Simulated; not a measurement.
Entries from a set of simulations; values are calculated unless marked as measured.

```cif
data_tases
_symmetry_space_group_name_H-M 'P 1'
_symmetry_Int_Tables_number 1
_cell_length_a 3.3322
_cell_length_b 3.3322
_cell_length_c 27.3617
_cell_angle_alpha 90.000
_cell_angle_beta 90.000
_cell_angle_gamma 120.000
_cell_volume 263.11
loop_
_atom_site_label
_atom_site_type_symbol
_atom_site_fract_x
_atom_site_fract_y
_atom_site_fract_z
_atom_site_occupancy
Se1 Se 0.33333 0.66667 0.32893 1
Ta2 Ta 0.00000 0.00000 0.39143 1
S3 S 0.33333 0.66667 0.44612 1
Se4 Se 0.00000 0.00000 0.55394 1
Ta5 Ta 0.33333 0.66667 0.61635 1
S6 S 0.00000 0.00000 0.67107 1
_calc_subject '2H-TaSSe bilayer (2H stacking) in a perpendicular field'
_calc_method 'plane-wave DFT, LDA, built-in PAW (and 2 further levels or steps)'
_calc_program 'unnamed code'
_calc_settings_of_one_run 'cutoff 420 eV, 18×18×1 k-mesh, smearing width 0.02585 eV, 2 layers, stack 2H-TaSSe bilayer (2H stacking), PAW set soft 2'
_calc_cost '8 runs, 4.8 min in all on 4 threads of Intel Xeon Platinum 8488C (Sapphire Rapids), shared host (the runs of this entry)'
_calc_notes 'The program’s warnings: xc potential rough in thin density. There is no gap over 0.03 eV, with or without the field. The first relaxation ran with spin and lost its moment, and the later runs have none; other magnetic states were not tried. Spin-orbit coupling is left out, which matters for the bands of elements this heavy.'
_calc_gap_without_field 'none'
_calc_work_function_upper_face '5.96 eV'
_calc_step_between_the_vacuum_levels '0.178 eV'
_calc_equivalent_conductor_thickness_atoms_held '11.5 Å'
```

[Logs are printed without paths, hosts, clocks, repeated set-up lines and the standing remarks that a program may print on its own settings, such as how far it seeks lower states.]

[Hosts, paths, dates, database ids (printed as entryN), source tags and the programs' standing remarks are cut or masked in the printed files.]

[Maps of the electrostatic potential energy from the program leave out the sawtooth potential of an applied field or a dipole correction, so their vacuum need not be flat; planar profiles and work functions include it.]
